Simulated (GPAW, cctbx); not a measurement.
## TiRh3: deformation density and structure factors from DFT

Aim: compute the bonding part of the density of TiRh3, find which reflections carry it, and see how it biases an ordinary refinement.

The structure was built from the Cu3Au structure type, with a starting volume within about 10 % of a database entry's, and then relaxed; it need not be the stable form. All numbers below are calculated.

**1. Relax the structure**

The density hangs on the geometry, so cell and atoms are relaxed first, with the symmetry held. The cutoff is set higher than for the density because stress converges slowly with plane waves.

Settings: GPAW 26.7.0, PBE, 570 eV, 5×5×5 k-points, Fermi–Dirac width 0.1 eV, BFGS to 0.03 eV/Å.

```text
cell
1.0
     3.731242905    0.000000000    0.000000000
     0.000000000    3.731242905    0.000000000
     0.000000000    0.000000000    3.731242905
Ti Rh
1 3
Direct
0.000000000 0.000000000 0.000000000
0.000000000 0.500000000 0.500000000
0.500000000 0.000000000 0.500000000
0.500000000 0.500000000 0.000000000
```

```console
$ OMP_NUM_THREADS=1 mpirun -n 4 gpaw python run.py > gpaw.log
```

```text
BFGS:    0      -30.731243        2.312096
BFGS:    1      -30.930656        1.670761
BFGS:    2      -31.171885        0.190421
BFGS:    3      -31.176223        0.018852
cell  3.8546 3.8546 3.8546  90.00 90.00 90.00
volume 57.273 A^3, largest force 0.000 eV/A, largest stress 0.21 GPa
```

After 3 steps the volume has changed by +10.3 % and the energy by -0.445 eV; the largest stress left is 0.21 GPa. It took 50 s on 4 cores of Arm Neoverse N1 (shared host), peak memory 0.75 GiB.

Relaxed structure: Pm-3m (no. 221), a = 3.8546 Å, b = 3.8546 Å, c = 3.8546 Å, α = 90.00°, β = 90.00°, γ = 90.00°.

| atom | mult. | x | y | z |
| --- | --- | --- | --- | --- |
| Rh1 | 3 | 0 | 1/2 | 1/2 |
| Ti1 | 1 | 0 | 0 | 0 |

**2. The all-electron density**

X-rays see the whole electron density, so the PAW density is rebuilt with its core regions. Subtracting spherical free atoms from the same code cancels the cores and leaves the deformation density Δρ, the part due to bonding.

Settings: PBE, 450 eV, 6×6×6 k-points, Fermi–Dirac width 0.1 eV; primitive cell of 4 atoms.

```console
$ OMP_NUM_THREADS=1 mpirun -n 4 gpaw python run.py > gpaw.log
```

```text
|iter:   1|       0s |  -33.920233 | +0.16 |       |
|iter:   2|       1s |  -32.928929 | -1.69 | -1.03 |
|iter:   3|       2s |  -31.464613 | -1.33 | -1.13 |
...
|iter:  10|       7s |  -31.043538c| -6.62 | -4.68c|
|iter:  11|       8s |  -31.043538c| -7.35 | -5.36c|
|iter:  12|       9s |  -31.043538c| -7.70c| -5.82c|
```

```text
grid (40, 40, 40)  electrons 157.000  moved by bonding 1.116 e
deformation density beyond 0.5 A of the nuclei: max 0.186, min -0.300 e/A^3
atom        x       y       z   Voronoi charge  moment
Rh1    0.0000  0.5000  0.5000     -0.001       0.00
Rh2    0.5000  0.0000  0.5000     -0.001       0.00
Rh3    0.5000  0.5000  0.0000     -0.001       0.00
Ti4    0.0000  0.0000  0.0000      0.002       0.00
mean inner potential of superposed free atoms 29.781 V
total magnetic moment 0.000 muB
```

Deformation density in a plane through the shortest contact of the Rh atom at the origin, in 0.01 e/Å³ (clipped at ±99); x from -1.6 to 4.3 Å, y from 2.4 down to -2.4 Å:

```text
  2   3  -6 -11   .  27  -4   2   2  -4  27   . -11  -6   3   2
  3   3   0  -5 -17  -2   0   2   2   0  -2 -17  -5   0   3   3
  2   2   3   3   1   2   2   2   2   2   2   1   3   3   2   2
  2   2   3   3   3   3   2   2   2   2   3   3   3   3   2   2
  3   3   1  -4 -12  -3   0   2   2   0  -3 -12  -4   1   3   3
  3   3  -4 -10   .  21  -2   2   2  -2  21   . -10  -4   3   3
  1   3 -12   .   .   . -14   2   2 -14   .   .   . -12   3   1
  2   3  -2  18   . -10  -5   3   3  -5 -10   .  18  -2   3   2
  2   2   0  -2 -12  -5   0   3   3   0  -5 -12  -2   0   2   2
  2   2   2   3   3   3   3   2   2   3   3   3   3   2   2   2
  2   2   2   2   1   3   3   2   2   3   3   1   2   2   2   2
  2   2   0  -1 -17  -7   0   3   3   0  -7 -17  -1   0   2   2
  2   3  -4  21   . -10  -7   3   3  -7 -10   .  21  -4   3   2
```

Atoms in or within 0.15 Å of the plane: Rh (0.0, 0.0), Rh (2.7, 0.0) Å. Dots mark points within about 0.45 Å of a nucleus; large values next to them are atomic features.

Hardly any net charge crosses the Voronoi midplanes, which need not mean no transfer: free-atom tails already reach into the neighbours' cells. Along the shortest contact from the Rh atom at the map's origin, Rh–Rh at 2.73 Å, Δρ is +0.04 e/Å³ at the midpoint: little piles up between the atoms, as is usual in a metallic crystal, which this run finds. At the midpoints of other shortest contacts it is +0.04 (Rh–Ti, 2.73 Å) e/Å³. Point values carry grid noise of about 0.01 e/Å³. The run needed 12 iterations, 22 s.

**3. Structure factors**

The Fourier components of Δρ, added to those of the free atoms, give the static X-ray structure factors; the Mott–Bethe relation turns them into the Fourier components V of the potential that fast electrons feel.

```text
static structure factors of the conventional cell: F in electrons, V (Mott-Bethe) in volts
   h  k  l      d  |F| table  |F| free   |F| DFT   change   |V| free  |V| DFT  change %
   0  1  0  3.8546    21.860    21.825    21.740   -0.085     1.397    1.498      7.2
   0  1  1  2.7256    20.495    20.486    20.464   -0.021     1.495    1.508      0.8
   1  1  1  2.2255   119.313   119.113   118.462   -0.651    15.017   15.275      1.7
   0  2  0  1.9273   112.571   112.442   111.848   -0.593    13.246   13.423      1.3
   0  2  1  1.7238    17.710    17.717    17.723    0.006     1.256    1.255     -0.1
   1  2  1  1.5736    17.088    17.098    17.021   -0.078     1.170    1.185      1.3
   0  2  2  1.3628    94.552    94.641    94.626   -0.015     9.269    9.271      0.0
   1  2  2  1.2849    15.696    15.719    15.658   -0.062     0.962    0.970      0.8
   0  3  0  1.2849    15.696    15.719    15.658   -0.061     0.962    0.970      0.8
   0  3  1  1.2189    15.338    15.364    15.413    0.049     0.908    0.902     -0.6
   1  3  1  1.1622    86.124    86.295    86.393    0.098     7.643    7.633     -0.1
   2  2  2  1.1127    83.890    84.072    84.163    0.091     7.227    7.218     -0.1
   0  3  2  1.0691    14.459    14.483    14.529    0.046     0.779    0.775     -0.5
   1  3  2  1.0302    14.213    14.235    14.302    0.067     0.744    0.739     -0.8
```

The largest X-ray change is -0.65 e on 111, 0.5 % of |F|. For electrons V goes as (Z − F)/g², so a change of F counts against Z − F, which is small at low angle and wherever the atoms' terms cancel: |V| of 010 moves by +7.2 % (1.40 to 1.50 V) against -0.4 % in |F|. The tabulated Hartree–Fock atoms differ from the free DFT atoms by up to 0.20 e, so the choice of reference atom matters too.

**4. The functional ladder**

The same geometry is run with other functionals, to see whether the bonding signal is larger than the spread between approximations. Free atoms are LDA for LDA and PBE otherwise; meta-GGAs and hybrids keep PBE cores. Any other changed setting is in the row's label.

```
                 run  ΔF 111 (e)  ΔF 020 (e)  ΔF 131 (e)  q(Rh) (e)  moved (e)  time
                 PBE      -0.651      -0.593      +0.098     -0.001      1.116  22 s
                 LDA      -0.643      -0.601      +0.084     -0.002      1.089  18 s
                SCAN      -0.704      -0.666      +0.100     -0.025      1.249  35 s
PBE 150 eV (unsound)      -0.881      -0.842      -0.120     -0.034      1.353  10 s
```

At the base's settings ΔF(111) spans -0.704 to -0.643 e, a spread of 9 % of the PBE value; over the three listed reflections the spread is at most 16 %, so sign and size hold across the functionals. The run marked unsound (cutoff far too low) misses ΔF(111) by 0.230 e. Times are from shared hosts.

**5. Refining ordinary atoms against data with bonding**

Routine crystallography fits spherical atoms. To see the bias, intensities are simulated from tabulated atoms plus the DFT change ΔF, so that bonding alone can misfit (2600 reflections of the full sphere, merged to the counts below, to 0.45 Å, 1.5 % proportional noise plus counting noise, assumed isotropic U as listed, Δρ smeared by the mean U) and refined with cctbx over different ranges.

| range | data | R1 | GooF | U Rh1 (true 0.0075) | U Ti1 (true 0.0097) | largest shift (Å) | Δρ max, min (e/Å³) |
| --- | --- | --- | --- | --- | --- | --- | --- |
| all data | 95 | 0.0035 | 1.25 | 0.0075 | 0.0097 | 0.0000 | 0.33, -0.30 |
| low resolution, d > 0.84 | 22 | 0.0024 | 1.31 | 0.0073 | 0.0096 | 0.0000 | 0.10, -0.20 |
| high order, d < 0.75 | 67 | 0.0035 | 1.14 | 0.0075 | 0.0097 | 0.0000 | 0.37, -0.15 |
| occupancies free, d > 0.7 | 33 | 0.0026 | 1.30 | 0.0073 | 0.0096 | 0.0000 | 0.11, -0.15 |

With all data GooF is 1.25, diluted by the many high-angle data; the misfit shows at low resolution; the top residual peak lies 1.93 Å from Rh and 1.93 Å from Rh. No U is off by more than 3 s.u. at low resolution. Symmetry fixes every coordinate, so the shifts are zero by construction. With Rh1 held at 1 and the scale free, the other occupancies refine to Ti1 0.999(0.004), within three s.u. of full.

**6. Answer**

Bonding moves 1.12 e in the primitive cell of TiRh3 and changes the structure factors of the conventional cell in the table above by at most 0.65 e (111, 0.5 %). The shortest bond, Rh–Rh, has Δρ = +0.04 e/Å³ at its midpoint, with no localised bond charge. At the base's settings ΔF(111) spans -0.704 to -0.643 e, a spread of 9 % of the PBE value; over the three listed reflections the spread is at most 16 %, so sign and size hold across the functionals. With all data GooF is 1.25, diluted by the many high-angle data. Limits: static density, frozen cores, no spin–orbit coupling.

[Outputs are excerpts: Python notices, other lines and further rows are left out; steps that failed or that the build refused (PBEsol, TPSS) are not shown.]

[Logs are printed without paths, hosts, clocks, repeated set-up lines and the standing remarks that a program may print on its own settings, such as how far it seeks lower states.]
